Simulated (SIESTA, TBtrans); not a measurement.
# Green-function transport: 1,3-diethynylbenzene between adatoms on two Au(111) faces, 3 x 3 cell, part 3 of 3

A study of how the conductance of 1,3-diethynylbenzene between adatoms on two Au(111) faces, 3 x 3 cell changes with the level of theory. The current runs along the third cell vector; the first and last atoms are layers of the leads.

SIESTA 5.4.2 and TBtrans 5.4.2; PBE, numerical atomic orbitals (DZP), PseudoDojo norm-conserving files converted to PSML; other levels are named step by step (the session's first sound run).

So far, conductance (G₀): step 4 (T(E) at 0 V, case PBE, DZP) 0.0283. Also open channels of the lead: step 4 7.68.

### Step 5. The junction at zero bias, case basis SZP

This step: PBE, numerical atomic orbitals (SZP), PseudoDojo norm-conserving files converted to PSML; periodic run of the junction (SIESTA 5.4.2).

Changed here: basis SZP. A smaller basis is cheaper as a rule and a larger one more complete; the conductance shows what that is worth. The electrode was run again at this level first.

File DEV.fdf:

```
SystemLabel DEV
NumberOfAtoms 88
NumberOfSpecies 3
%block ChemicalSpeciesLabel
  1 79 Au
  2 6 C
  3 1 H
%endblock ChemicalSpeciesLabel
LatticeConstant 1.0 Ang
%block LatticeVectors
  8.845906 0.000000 0.000000
  4.422953 7.660779 0.000000
  0.000000 0.000000 32.082881
%endblock LatticeVectors
AtomicCoordinatesFormat Ang
%block AtomicCoordinatesAndAtomicSpecies
  0.000000 0.000000 1.203775 1
  1.474318 2.553593 1.203775 1
  2.948635 5.107186 1.203775 1
  2.948635 0.000000 1.203775 1
  4.422953 2.553593 1.203775 1
  5.897271 5.107186 1.203775 1
  5.897271 0.000000 1.203775 1
  7.371588 2.553593 1.203775 1
  8.845906 5.107186 1.203775 1
  1.474318 0.851198 3.611326 1
  2.948635 3.404791 3.611326 1
  4.422953 5.958384 3.611326 1
  4.422953 0.851198 3.611326 1
  5.897271 3.404791 3.611326 1
  7.371588 5.958384 3.611326 1
  7.371588 0.851198 3.611326 1
  8.845906 3.404791 3.611326 1
  10.320223 5.958384 3.611326 1
  2.948635 1.702395 6.018877 1
  4.422953 4.255988 6.018877 1
  5.897271 6.809581 6.018877 1
  5.897271 1.702395 6.018877 1
  7.371588 4.255988 6.018877 1
  8.845906 6.809581 6.018877 1
  8.845906 1.702395 6.018877 1
  10.320223 4.255988 6.018877 1
  11.794541 6.809581 6.018877 1
  4.422953 2.553593 8.185672 1
  4.976387 2.873128 10.144036 2
  5.495919 3.173089 11.184267 2
  7.801232 4.504101 11.487273 3
  6.114542 3.530261 12.424052 2
  7.324566 4.228889 12.425235 2
  8.870751 5.121606 13.633889 3
  7.929455 4.578133 13.633889 2
  5.508984 3.180632 13.633890 2
  4.567163 2.636855 13.633890 3
  7.324567 4.228890 14.842544 2
  6.114543 3.530261 14.843727 2
  7.801233 4.504101 15.780506 3
  5.495920 3.173089 16.083513 2
  4.976387 2.873128 17.123743 2
  4.422953 2.553593 19.082107 1
  1.474318 0.851198 21.248903 1
  2.948635 3.404791 21.248903 1
  4.422953 5.958384 21.248903 1
  4.422953 0.851198 21.248903 1
  5.897271 3.404791 21.248903 1
  7.371588 5.958384 21.248903 1
  7.371588 0.851198 21.248903 1
  8.845906 3.404791 21.248903 1
  10.320223 5.958384 21.248903 1
  2.948635 1.702395 23.656453 1
  4.422953 4.255988 23.656453 1
  5.897271 6.809581 23.656453 1
  5.897271 1.702395 23.656453 1
  7.371588 4.255988 23.656453 1
  8.845906 6.809581 23.656453 1
  8.845906 1.702395 23.656453 1
  10.320223 4.255988 23.656453 1
  11.794541 6.809581 23.656453 1
  0.000000 0.000000 26.064004 1
  1.474318 2.553593 26.064004 1
  2.948635 5.107186 26.064004 1
  2.948635 0.000000 26.064004 1
  4.422953 2.553593 26.064004 1
  5.897271 5.107186 26.064004 1
  5.897271 0.000000 26.064004 1
  7.371588 2.553593 26.064004 1
  8.845906 5.107186 26.064004 1
  1.474318 0.851198 28.471555 1
  2.948635 3.404791 28.471555 1
  4.422953 5.958384 28.471555 1
  4.422953 0.851198 28.471555 1
  5.897271 3.404791 28.471555 1
  7.371588 5.958384 28.471555 1
  7.371588 0.851198 28.471555 1
  8.845906 3.404791 28.471555 1
  10.320223 5.958384 28.471555 1
  2.948635 1.702395 30.879105 1
  4.422953 4.255988 30.879105 1
  5.897271 6.809581 30.879105 1
  5.897271 1.702395 30.879105 1
  7.371588 4.255988 30.879105 1
  8.845906 6.809581 30.879105 1
  8.845906 1.702395 30.879105 1
  10.320223 4.255988 30.879105 1
  11.794541 6.809581 30.879105 1
%endblock AtomicCoordinatesAndAtomicSpecies
XC.Functional GGA
XC.Authors PBE
PAO.BasisSize SZP
PAO.EnergyShift 0.01 Ry
PAO.SplitNorm 0.15
Mesh.Cutoff 300 Ry
ElectronicTemperature 300 K
Spin non-polarized
MaxSCFIterations 200
SCF.MustConverge true
SCF.DM.Tolerance 0.0001
SCF.H.Tolerance 0.001 eV
SCF.Mixer.Method Pulay
SCF.Mixer.Weight 0.05
SCF.Mixer.History 10
WriteMullikenPop 1
%block kgrid.MonkhorstPack
  4 0 0 0.0
  0 4 0 0.0
  0 0 2 0.0
%endblock kgrid.MonkhorstPack
%block TS.Elecs
  Left
  Right
%endblock TS.Elecs
%block TS.Elec.Left
  HS ELEC.TSHS
  chemical-potential Left
  semi-inf-direction -A3
  electrode-position 1
  bulk false
  Eta 0.0001 eV
  Out-of-core true
  tbt.Out-of-core false
%endblock TS.Elec.Left
%block TS.Elec.Right
  HS ELEC.TSHS
  chemical-potential Right
  semi-inf-direction +A3
  electrode-position end -1
  bulk false
  Eta 0.0001 eV
  Out-of-core true
  tbt.Out-of-core false
%endblock TS.Elec.Right
%block TS.ChemPots
  Left
  Right
%endblock TS.ChemPots
%block TS.ChemPot.Left
  mu V/2
  contour.eq
    begin
      C-Left
      T-Left
    end
%endblock TS.ChemPot.Left
%block TS.Contour.C-Left
  part circle
  from -130.0 eV + V/2 to -10 kT + V/2
  points 40
  method g-legendre
%endblock TS.Contour.C-Left
%block TS.Contour.T-Left
  part tail
  from prev to inf
  points 10
  method g-fermi
%endblock TS.Contour.T-Left
%block TS.ChemPot.Right
  mu -V/2
  contour.eq
    begin
      C-Right
      T-Right
    end
%endblock TS.ChemPot.Right
%block TS.Contour.C-Right
  part circle
  from -130.0 eV - V/2 to -10 kT - V/2
  points 40
  method g-legendre
%endblock TS.Contour.C-Right
%block TS.Contour.T-Right
  part tail
  from prev to inf
  points 10
  method g-fermi
%endblock TS.Contour.T-Right
TS.Elecs.Neglect.Principal true
TS.Contours.Eq.Pole 2.5 eV
%block TS.Contours.nEq
  neq
%endblock TS.Contours.nEq
%block TS.Contour.nEq.neq
  part line
  from -|V|/2 - 5 kT to |V|/2 + 5 kT
  delta 0.02 eV
  method mid-rule
%endblock TS.Contour.nEq.neq
SaveElectrostaticPotential true
DM.UseSaveDM true
SolutionMethod diagon
TS.HS.Save true
```

Command:

```sh
OMP_NUM_THREADS=1 mpirun -n 4 siesta DEV.fdf > szp.scf0.out
```

The program printed:

```text
[...]
initatomlists: Number of atoms, orbitals, and projectors:     88  1068  1950
siesta: k-grid: Number of k-points = 23
Attempting to read DM from file... Failed...
InitMesh: MESH = 80 x 80 x 360 = 2304000
[...]
iscf     Eharris(eV)        E_KS(eV)     FreeEng(eV)     dDmax    Ef(eV) dHmax(eV)
[...]
scf:   25  -299962.406936  -299962.406937  -299962.474688  0.000074 -3.190094  0.002846
   scf:   26  -299962.406929  -299962.406933  -299962.474690  0.000056 -3.190186  0.002195
   scf:   27  -299962.406916  -299962.406925  -299962.474694  0.000079 -3.190337  0.001138
   scf:   28  -299962.406921  -299962.406923  -299962.474695  0.000017 -3.190397  0.000572
[...]
SCF Convergence by DM+H criterion
max |DM_out - DM_in|         :     0.0000172740
max |H_out - H_in|      (eV) :     0.0005724538
SCF cycle converged after 28 iterations
siesta:         Total = -299962.406923
siesta:         Fermi =      -3.190397
dhscf: Vacuum level (max, mean) =    3.492692    2.692207 eV
Job completed
```

The job ended after 19 min (4 MPI ranks of Arm Neoverse V1, shared host; peak memory 1.4 GiB).

Numbers from this step:

- free energy: -299962.4747 eV
- Fermi energy: -3.190 eV
- orbitals: 1068

The largest force on an atom between the electrode layers is 9.6 eV/Å, so this geometry lies far from its minimum at this level.

### Step 6. T(E) at 0 V, case basis SZP

This step: PBE, numerical atomic orbitals (SZP), PseudoDojo norm-conserving files converted to PSML; Hamiltonian of the periodic cell between leads' self-energies (TBtrans 5.4.2).

File TBT.fdf:

```
TS.Voltage 0 eV
TBT.HS DEV.TSHS
%block TBT.k
  4 0 0 0.0
  0 4 0 0.0
  0 0 1 0.0
%endblock TBT.k
%block TBT.Contour.line
  from -1.02 eV to 1.02 eV
  delta 0.04 eV
  method mid-rule
%endblock TBT.Contour.line
TBT.T.Bulk true
TBT.DOS.Gf true
TBT.T.Eig 3
TBT.Elecs.Eta 0.0001 eV
%include DEV.fdf
```

Command:

```sh
OMP_NUM_THREADS=1 mpirun -n 4 tbtrans TBT.fdf > szp.tbt0.out
```

The program printed:

```text
[set-up: chosen lines alone; mixer, timer, moment and ruler lines and repeats of a warning are left out throughout]
                           *  WELCOME TO TBtrans  *
reinit: Reading from file TBT.fdf
reinit: System Label: DEV
tbt: Number of transport k-points = 10
tbt: Electronic temperature (reference)             =  300.0000 K
tbt: No applied bias
tbt:           >> Electrodes <<
tbt: >> Left
tbt:   Chemical shift                               =    0.000000 eV
tbt:   Electronic temperature                       =  300.000000 K
[...]
tbt:   Electronic temperature                       =  300.000000 K
tbt:   Electrode self-energy imaginary Eta          =  0.1000E-03 eV
ts:              >> TBtrans contour <<
 Left principal cell is perfect!
 Right principal cell is perfect!
Region (34): [A]-device
  [ 28 -- 61 ]
  [ 1 -- 27 ]
  [ 28 -- 31 ]
  [ 62 -- 88 ]
  [ 44 -- 61 ]
Region (4): [TRI] device region
tbt: [memory] sum of electrode and sparse: 28.265 MB
tbt: Estimated file size of DEV.TBT.nc: 2.101 MB
[...]
Currents (ensure entire Fermi function window):
Left -> Right, V [V] / I [A]:  0.00000     V /  0.00000     A
Left -> Right, V [V] / P [W]:  0.00000     V /  0.00000     W
```

It took 10 min on 4 MPI ranks; peak memory 0.4 GiB.

This step gave:

```
transmission at the Fermi level : 0.001305
conductance                     : 0.001425 G₀
thermopower                     : 64.03 μV/K
```

One spin. Transmission against energy, zero at the Fermi level:

| energy (eV) | transmission |
| --- | --- |
| -1.000 | 0.442 |
| -0.920 | 0.0509 |
| -0.800 | 0.0401 |
| -0.720 | 0.277 |
| -0.680 | 0.909 |
| -0.600 | 0.349 |
| -0.520 | 0.276 |
| -0.440 | 0.859 |
| -0.320 | 0.0666 |
| -0.240 | 0.0152 |
| -0.160 | 0.00554 |
| -0.040 | 0.00181 |
| 0.000 | 0.00130 |
| 0.040 | 9.5e-4 |
| 0.160 | 4.3e-4 |
| 0.240 | 2.9e-4 |
| 0.320 | 2.1e-4 |
| 0.440 | 2.2e-4 |
| 0.520 | 8.2e-5 |
| 0.600 | 5.4e-5 |
| 0.720 | 3.8e-5 |
| 0.800 | 3.2e-5 |
| 0.920 | 2.7e-5 |
| 1.000 | 2.6e-5 |

The conductance is 0.00143 G0, 0.050 times that of the case PBE, DZP. The largest eigenchannels at the Fermi level pass 0.0012 and 1.1e-4 (means over the transverse mesh). The thermopower is positive, since T(E) falls through the Fermi level.

### Step 7. The ladder of levels

This step: transmission of one junction over levels of basis, functional and code, with cost (SIESTA post-processed).

The levels are set side by side. They share one geometry, unless a row names other leads, so they differ by the settings that each row names.

Times from shared hosts. Ladder, by row:

| level | program | T at E_F, sum over listed spins | conductance (G0) | r.m.s. of T(E) from the first row | core-minutes, all zero-bias steps |
| --- | --- | --- | --- | --- | --- |
| PBE, DZP | TBtrans | 0.01841 | 0.02832 | 0 | 345.8 |
| basis SZP | TBtrans | 0.001305 | 0.001425 | 0.3529 | 119.5 |

1e-10 stands for smaller values and for energies where a level's lead has no channel. The transmission by energy, zero at the Fermi level:

| energy (eV) | PBE, DZP | basis SZP |
| --- | --- | --- |
| -1.000 | 0.310 | 0.442 |
| -0.920 | 0.925 | 0.0509 |
| -0.880 | 0.787 | 0.0288 |
| -0.800 | 0.965 | 0.0401 |
| -0.720 | 0.175 | 0.277 |
| -0.640 | 0.0405 | 0.618 |
| -0.600 | 0.0386 | 0.349 |
| -0.520 | 0.158 | 0.276 |
| -0.440 | 0.838 | 0.859 |
| -0.360 | 0.316 | 0.192 |
| -0.320 | 0.285 | 0.0666 |
| -0.240 | 0.541 | 0.0152 |
| -0.200 | 0.943 | 0.00884 |
| -0.160 | 0.602 | 0.00554 |
| -0.120 | 0.199 | 0.00366 |
| -0.040 | 0.0348 | 0.00181 |
| 0.000 | 0.0184 | 0.00130 |
| 0.040 | 0.0107 | 9.5e-4 |
| 0.120 | 0.00444 | 5.5e-4 |
| 0.160 | 0.00306 | 4.3e-4 |
| 0.240 | 0.00160 | 2.9e-4 |
| 0.320 | 9.8e-4 | 2.1e-4 |
| 0.360 | 8.2e-4 | 2.0e-4 |
| 0.440 | 9.3e-4 | 2.2e-4 |
| 0.520 | 3.0e-4 | 8.2e-5 |
| 0.600 | 2.0e-4 | 5.4e-5 |
| 0.640 | 1.7e-4 | 4.7e-5 |
| 0.720 | 1.3e-4 | 3.8e-5 |
| 0.800 | 1.0e-4 | 3.2e-5 |
| 0.880 | 8.3e-5 | 2.8e-5 |
| 0.920 | 7.6e-5 | 2.7e-5 |
| 1.000 | 6.4e-5 | 2.6e-5 |

### Step 8. What came out

| Item | Value |
| --- | --- |
| conductance, PBE, DZP | 0.0283 G₀ |
| conductance, basis SZP | 0.00143 G₀ |

The conductance is 0.0283 G0 by PBE, DZP and spans 0.00143 (basis SZP) to 0.0283 G0 (PBE, DZP) over the 2 levels of the ladder counted here; side tests aren't counted. So the choice decides the result. Among rungs that give a conductance the cost spans 119 to 346 core-minutes on shared hosts, where costs within about 30 % count as alike and the number of cycles enters too; no other level comes within 10 % of the conductance by PBE, DZP. The geometry stands as built, unrelaxed; at zero bias the first case bears forces up to 7.4 eV/Å on atoms away from the electrode layers. Semilocal functionals misplace molecular levels, as a rule towards the Fermi level. The lower face lies in the electrode layer itself, so the junction's own Hamiltonian is kept there and the leads enter by their self-energies alone. The transverse mesh and the energy step were not refined, so the conductance is not shown to be converged. Spin-orbit coupling is left out. Of the session's 7 records, 1 is not shown: repeated electrode runs and relaxations, cycles of the same form as earlier ones, some side tests of settings, or summaries that rest on unsound runs.

[Logs are printed without paths, hosts, clocks, repeated set-up lines and the standing remarks that a program may print on its own settings, such as how far it seeks lower states.]

[Hosts, paths, dates, database ids (printed as entryN), source tags and the programs' standing remarks are cut or masked in the printed files.]

[The hand estimate by Mott's formula is printed only where it lies within 25 % of the full integral.]
